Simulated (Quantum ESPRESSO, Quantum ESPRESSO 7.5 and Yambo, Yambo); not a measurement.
## How the form of the self-energy moves the gap of MgI2 (1T monolayer)

How much does the gap of MgI2 (1T monolayer) depend on the approximation to the self-energy?

Calculated with Quantum ESPRESSO 7.5 and Yambo 5.3.0; PBE and many-body steps on it, plane waves.

## 1. Starting point

The cell holds 3 atoms: 1 Mg and 2 I. Cell: a = 4.208 Å, b = 4.208 Å, c = 16.000 Å, α = 90.0°, β = 90.0°, γ = 120.0°. Vacuum lies along c.

The structure was relaxed with PBE. The runs that relaxed it are not among those shown. Spin-orbit coupling is left out unless a step names it.

## 2. Empty states on the mesh, 6×6×1 mesh, 356 bands

This step: Quantum ESPRESSO 7.5; DFT, PBE, plane waves, norm-conserving pseudopotentials.

The sums over transitions need many empty states on a uniform mesh; this step solves for them.

File pw.in:

```
&control
  calculation = 'nscf'
  prefix = 'x'
  outdir = 'o'
  pseudo_dir = 'pseudo'
/
&system
  ibrav = 0
  nat = 3
  ntyp = 2
  ecutwfc = 76.0
  nbnd = 356
  force_symmorphic = .true.
/
&electrons
  conv_thr = 1e-9
  electron_maxstep = 80
  diago_full_acc = .true.
  diago_thr_init = 5e-6
/
ATOMIC_SPECIES
  Mg 24.305 Mg.upf
  I 126.9 I.upf
CELL_PARAMETERS angstrom
  4.2075425528 -0.0000000002 0.0000000000
  -2.1037712762 3.6438387383 0.0000000000
  0.0000000000 0.0000000000 16.0000000000
ATOMIC_POSITIONS crystal
  Mg 0.0000000000 0.0000000000 0.5000000000
  I 0.3333333333 0.6666666667 0.6046917666
  I 0.6666666667 0.3333333333 0.3953082334
K_POINTS automatic
  6 6 1 0 0 0
```

Command:

```console
$ OMP_NUM_THREADS=1 mpirun -n 4 pw.x -nk 4 -in pw.in > pw.out
```

Output:

```text
Program PWSCF v.7.5 starts

     This program is part of the open-source Quantum ESPRESSO suite
     for quantum simulation of materials; please cite
         "P. Giannozzi et al., J. Phys.:Condens. Matter 21 395502 (2009);
         "P. Giannozzi et al., J. Phys.:Condens. Matter 29 465901 (2017);
         "P. Giannozzi et al., J. Chem. Phys. 152 154105 (2020);
     in publications or presentations arising from this work. More details at

     Atomic positions and unit cell read from directory:
     o/x.save/

     Message from routine setup:
[...]
18.2107  18.4250  19.1131  19.5234  20.0187  20.3310  20.6016  20.9957
     [... 33 further rows ...]
    67.2862  67.2897  67.5981  67.6018  67.7825  67.8972  67.9216  67.9891
    68.0302  68.1217  68.1536  68.3011

          k =-0.0000-0.5774 0.0000 ( 18536 PWs)   bands (ev):

     [... further k-points ...]

     highest occupied, lowest unoccupied level (ev):    -1.4034    2.2619

     XML data file, pseudopotentials, collected wavefunctions

=------------------------------------------------------------------------------=
   JOB DONE.
=------------------------------------------------------------------------------=
```

Elapsed: 2.4 min, on 4 MPI ranks of Intel Xeon Platinum 8488C (Sapphire Rapids), shared host; peak memory 2.5 GiB.

This step gave:

```yaml
gap: 3.665 eV
k_of_the_valence_top: 0, 0, 0
k_of_the_conduction_bottom: 0, -0.5, 0
least_direct_gap: 3.979 eV
k_points_computed: 7
lowest_point_of_the_top_converged_band_above_the_valence_top: 69.0914 eV
```

On this mesh the gap is 3.665 eV.

The density comes from a self-consistent run that is not shown.

## 3. Conversion and set-up

This step: Yambo 5.3.0; conversion and set-up on PBE, plane waves, norm-conserving pseudopotentials.

The states are converted to the many-body program's format and the q mesh is built.

Command:

```console
$ (cd o/x.save; p2y > p2y.log; mv SAVE ../..); yambo > setup.log
```

Output:

```text
 Yambo, version 5.3.0

 [02] CORE Variables Setup
 =========================

  [02.01] Unit cells
  ==================

  Cell kind             :  HCP
  Atoms in the cell     :  Mg  I
  number of Mg atoms    :  1
  number of I  atoms    :  2

  List of atomic masses
  Mass of Mg    :  24.30500
  Mass of I     :  126.9000

  List of atomic coordinates    : [cc]
  Mg1       :   0.00000   0.00000  15.11781  order 1
  I1       : -0.14559E-09   4.5906       18.283      order 2
  I2       :   3.97555   2.29529  11.95239  order 3

[...]
BZ  Q-points                                      :   36

 K/Q-points units:
 rlu = crystal or reduced units; cc = cartesian coordinates; iku = interal k-units

 Q [1]          [rlu]:  0.000000  0.000000  0.000000
 Q [2]          [rlu]: -0.83092E-17  0.16667       0.0000
 Q [3]          [rlu]: -0.16618E-16  0.33333       0.0000
 Q [4]          [rlu]:  0.24928E-16 -0.50000       0.0000
 Q [5]          [rlu]:  0.166667  0.166667  0.000000
 Q [6]          [rlu]:  0.166667  0.333333  0.000000
 Q [7]          [rlu]:  0.333333  0.333333  0.000000

  [03.01] X indexes
  =================

   [03.01.01] Sigma indexes
   ========================

 [06] Game Over & Game summary
```

## 4. G0W0, Godby-Needs plasmon pole

Now the one-shot GW correction: screening in the RPA, then the self-energy of the levels asked for.

This step: G0W0 on PBE, plane waves, norm-conserving pseudopotentials.

File gw2.in:

```
HF_and_locXC
gw0
dyson
ppa
em1d
rim_cut
rim_w
RandQpts= 3000000
RandGvec= 100 RL
CUTGeo= "slab z"
RandGvecW= 9 RL
EXXRLvcs= 76 Ry
VXCRLvcs= 304 Ry
Chimod= "HARTREE"
% BndsRnXp
 1 | 181 |
%
NGsBlkXp= 8 Ry
% LongDrXp
 1 | 1 | 0 |
%
% GbndRnge
 1 | 181 |
%
DysSolver= "n"
ExtendOut
PPAPntXp= 27.21138 eV
% QPkrange
 1 | 1 | 29 | 32 |
 4 | 4 | 29 | 32 |
%
```

Command:

```console
$ OMP_NUM_THREADS=1 mpirun -n 4 yambo -F gw2.in -J gw2 -C gw2 > gw2.log
```

Output:

```text
 Yambo, version 5.3.0

 [02] CORE Variables Setup
 =========================

  [... cell, symmetries and grids as in the set-up ...]

  [02.05] Energies & Occupations
  ==============================

  [X] === General ===
  [X] Electronic Temperature                        :  0.000000  0.000000 [eV K]
  [X] Bosonic    Temperature                        :  0.000000  0.000000 [eV K]
  [X] Finite Temperature mode                       : no
  [X] El. density                                   :  0.24459E+24 [cm-3]
  [X] Fermi Level                                   : -1.403411 [eV]

  [X] === Gaps and Widths ===
  [X] Conduction Band Min                           :  3.665263 [eV]
  [X] Valence Band Max                              :  0.000000 [eV]
  [X] Filled Bands                                  :  30
  [X] Empty Bands                                   :    31   356
  [X] Direct Gap                                    :  3.979035 [eV]
  [X] Direct Gap localized at k                     :  1
  [X] Indirect Gap                                  :  3.665263 [eV]
  [X] Indirect Gap between kpts                     :   1   4
  [X] Last valence band width                       :  0.671967 [eV]
  [X] 1st conduction band width                     :  1.070350 [eV]

 [03] Transferred momenta grid and indexing
 ==========================================

 IBZ Q-points                                      :   7
 BZ  Q-points                                      :   36

 K/Q-points units:
 rlu = crystal or reduced units; cc = cartesian coordinates; iku = interal k-units

 Q [1]          [rlu]:  0.000000  0.000000  0.000000
 Q [2]          [rlu]: -0.83092E-17  0.16667       0.0000
 Q [3]          [rlu]: -0.16618E-16  0.33333       0.0000
 Q [4]          [rlu]:  0.24928E-16 -0.50000       0.0000
 Q [5]          [rlu]:  0.166667  0.166667  0.000000
 Q [6]          [rlu]:  0.166667  0.333333  0.000000
 Q [7]          [rlu]:  0.333333  0.333333  0.000000

 [04] Coloumb potential Random Integration (RIM)
 ===============================================

 Performing RIM of v_slab

  [04.01] RIM initialization
  ==========================

  * Diagonal components only detected *

  8 x (sBL volume)        :  0.033298 [a.u.]
  sBZ random points       :  3000000
  Points outside the sBZ  :  24000829
  RL volume               :  0.149843 [a.u.]
  Integrated volume       :  0.149837 [a.u.]

  [04.02] RIM integrals
  =====================

  Gamma point sphere radius             :  0.035709 [a.u.]
  Points outside the sphere             :  2398884
  [Int_sBZ(q=0) 1/q^2]*(Vol_sBZ)^(-1/3) =:  7.474062
                                 should be <:  7.795600

  Summary of Coulomb integrals for non-metallic bands |Q|[au] RIM/Bare

  Q [1] 0.100000E-4 0.958754 * Q [2] 0.152079 0.991553
  Q [5] 0.263409 1.022842 * Q [3] 0.304159 1.022456
  Q [6] 0.402364 1.017392 * Q [4] 0.456238 1.014421
  Q [7] 0.526819 1.011335
  Non-periodic chartesian directions : none
  Optical renormalization            :  30.23562 [au]
  Polarizability dimension           : length

 [05] Coloumb potential CutOffslab
 =================================

 Cut directionsZ
 Slab Cutoff:Z
 Symmetry test passed : yes

 [WARNING] [Xp] User bands 1-181 break level degeneracy

 [06] Dipoles
 ============

  [06.01] Setup: observables and procedures
  =========================================

  [WARNING] [x,Vnl] slows the Dipoles computation. To neglect it rename the ns.kb_pp file

 [07] Dynamic Dielectric Matrix (PPA)
 ====================================

 [WR./gw2//ndb.pp]---------------------------------------------------------------
  Brillouin Zone Q/K grids (IBZ/BZ)                :    7   36    7   36
  RL vectors                                       :  21779 [WF]
  Coulomb cutoff potential                         : slab z
  Electronic Temperature                           :  0.000000 [K]
  Bosonic    Temperature                           :  0.000000 [K]
[...]
RL vectors in the sum                            :  21779
  [r,Vnl] included                                 : yes
  Field direction                                  :  0.707107E-5  0.707107E-5   0.00000
  BZ energy Double Grid                            : no
  BZ energy DbGd points                            : 0
  BZ Q point size factor                           : -1.000000
  X Optical Averaged directions                    : none

 [08] Local Exchange-Correlation + Non-Local Fock
 ================================================

 [VXC] Plane waves :  148115
 [EXS] Plane waves :  18431

 QP @ state[ 1 ] K range:  1  1
 QP @ state[ 1 ] b range:   29   32
 QP @ state[ 2 ] K range:   4   4
 QP @ state[ 2 ] b range:   29   32

 [xc] Functional : Perdew, Burke & Ernzerhof(X)+Perdew, Burke & Ernzerhof(C)
 [xc] LIBXC used to calculate xc functional
  PP Number of Atomic Species                      :  2
  NLCC RL compoments                               :  148115
  PP Number of Atomic Species                      :  2
  NLCC RL compoments                               :  148115

 [xc] E_xc :  -51.63343 [Ha]
      E_xc :  -103.2669 [Ry]

  Local XC kind (lXC) : Perdew, Burke & Ernzerhof(X)+Perdew, Burke & Ernzerhof(C)
  Non-Local XC kind (nlXC) : Hartree-Fock

  Corrections @ K [1] :  [eV]
 <29|nlXC|29> = -16.54691  0.31796E-17 <29|lXC|29> = -13.82048 -0.37763E-15
 <30|nlXC|30> = -16.54686  0.61484E-17 <30|lXC|30> = -13.82048  0.000000
 <31|nlXC|31> = -5.758376  0.18381E-17 <31|lXC|31> = -9.514106  0.000000
 <32|nlXC|32> = -4.905219 -0.37893E-18 <32|lXC|32> = -8.904741  0.000000

  Corrections @ K [4] :  [eV]
 <29|nlXC|29> = -16.01561 -0.13806E-17 <29|lXC|29> = -12.92482  0.000000
 <30|nlXC|30> = -16.30537 -0.38005E-17 <30|lXC|30> = -13.39132 -0.94408E-16
 <31|nlXC|31> = -5.720385 -0.34587E-18 <31|lXC|31> = -9.602717 -0.47204E-16
 <32|nlXC|32> = -4.763413  0.93126E-18 <32|lXC|32> = -8.729523  0.47204E-16

 [09] Dyson equation: Newton solver
 ==================================

  [09.01] RIM-W interpolation
  ===========================

  [WARNING] RIM-W works only for 2D semiconductors with slab cutoff
  Found compatible q grid: 2D
  q_min[ 1 ]:  0.16667      0.80429E-12   0.0000     [rlu]
   0.166667  0.083333  0.000000 [iku]
  q_min[ 2 ]:  0.28304E-11  0.16667       0.0000     [rlu]
   0.11978E-10  0.16667       0.0000     [iku]
  G-vectors :   9
  G-vectors loaded:   61
  Number of interpolated frequencies:  2

  Evaluating coefficients q = 0
  Evaluating coefficients q = 0

  [09.02] RIM-W integrals
  =======================

  8 x (sBL volume)        :  0.033298 [a.u.]
  sBZ random points       :  3000000
  Points outside the sBZ  :  24000829
  RL volume               :  0.149843 [a.u.]
  Integrated volume       :  0.149837 [a.u.]

  [09.03] RIM integrals
  =====================

  Comparison between head Wc = W - v averages: < Wc > [au] RIM-W/RIM

   < -Wc [Q = 1] > 0.172105E-1 0.119845E-4 * < -Wc [Q = 2] > 0.003913 0.003780
   < -Wc [Q = 3] > 0.806945E-3 0.794295E-3 * < -Wc [Q = 4] > 0.289859E-3 0.286808E-3
   < -Wc [Q = 5] > 0.001150 0.001131 * < -Wc [Q = 6] > 0.406959E-3 0.403238E-3
   < -Wc [Q = 7] > 0.205998E-3 0.205160E-3

  Comparison between head Wc = W - v averages: < Wc > [au] RIM-W/RIM

   < -Wc [G = 1,G`=0] > 0.172105E-1 0.119845E-4 * < -Wc [G = 2,G`=0] >-0.001241 0.000000
   < -Wc [G = 3,G`=0] >-0.001241 0.000000 * < -Wc [G = 4,G`=0] >-0.178513E-4  0.00000
   < -Wc [G = 5,G`=0] >-0.178425E-4  0.00000 * < -Wc [G = 6,G`=0] > 0.107228E-3  0.00000
   < -Wc [G = 7,G`=0] > 0.107219E-3  0.00000 * < -Wc [G = 8,G`=0] >-0.164474E-4  0.00000
   < -Wc [G = 9,G`=0] >-0.164467E-4  0.00000

 [10] G0W0 (W PPA)
 =================

 [  GW  ] Bands range     :    1  181
 [GW/PPA] G damping       :  0.100000 [eV]

 QP @ state[ 1 ] K range:  1  1
 QP @ state[ 1 ] b range:   29   32
 QP @ state[ 2 ] K range:   4   4
 QP @ state[ 2 ] b range:   29   32

  Sc/G bands                                       :    1  181
  Sc/G damping                                     :  0.100000 ev
  Sc bands terminator                              : no
  Sx RL components                                 :  18431

  QP @ state[ 1 ] K range                          :  1  1
  QP @ state[ 1 ] b range                          :   29   32
  QP @ state[ 2 ] K range                          :   4   4
  QP @ state[ 2 ] b range                          :   29   32
  GF energies kind                                 : Perdew, Burke & Ernzerhof(X)+Perdew, Burke & Ernzerhof(C)
  GF WF`s kind                                     : Perdew, Burke & Ernzerhof(X)+Perdew, Burke & Ernzerhof(C)
  Xs energies kind                                 : Perdew, Burke & Ernzerhof(X)+Perdew, Burke & Ernzerhof(C)
  Xs WF`s kind                                     : Perdew, Burke & Ernzerhof(X)+Perdew, Burke & Ernzerhof(C)

 [14] Game Over & Game summary
```

This step gave:

* G0W0 gap on the points computed: 5.927 eV
* starting gap on the mesh: 3.665 eV
* k of the valence top: 0, 0, 0
* k of the conduction bottom: 0, -0.5, 0
* least direct G0W0 gap on the computed points: 6.190 eV
* Z at the valence top: 0.8135
* Z at the conduction bottom: 0.8323

The gap on the mesh goes from 3.67 eV to 5.93 eV, a correction of +2.26 eV.

[end of part 1 of 2]

[Paths, hosts, dates, memory and timing lines, banners, echoed tables and standing remarks are left out of the program output.]

[Logs are printed without paths, hosts, clocks, repeated set-up lines and the standing remarks that a program may print on its own settings, such as how far it seeks lower states.]

[Runs of the session that timed out or met a known fault of the program may be left out.]

[Hosts, paths, dates, database ids (printed as entryN), source tags and the programs' standing remarks are cut or masked in the printed files.]
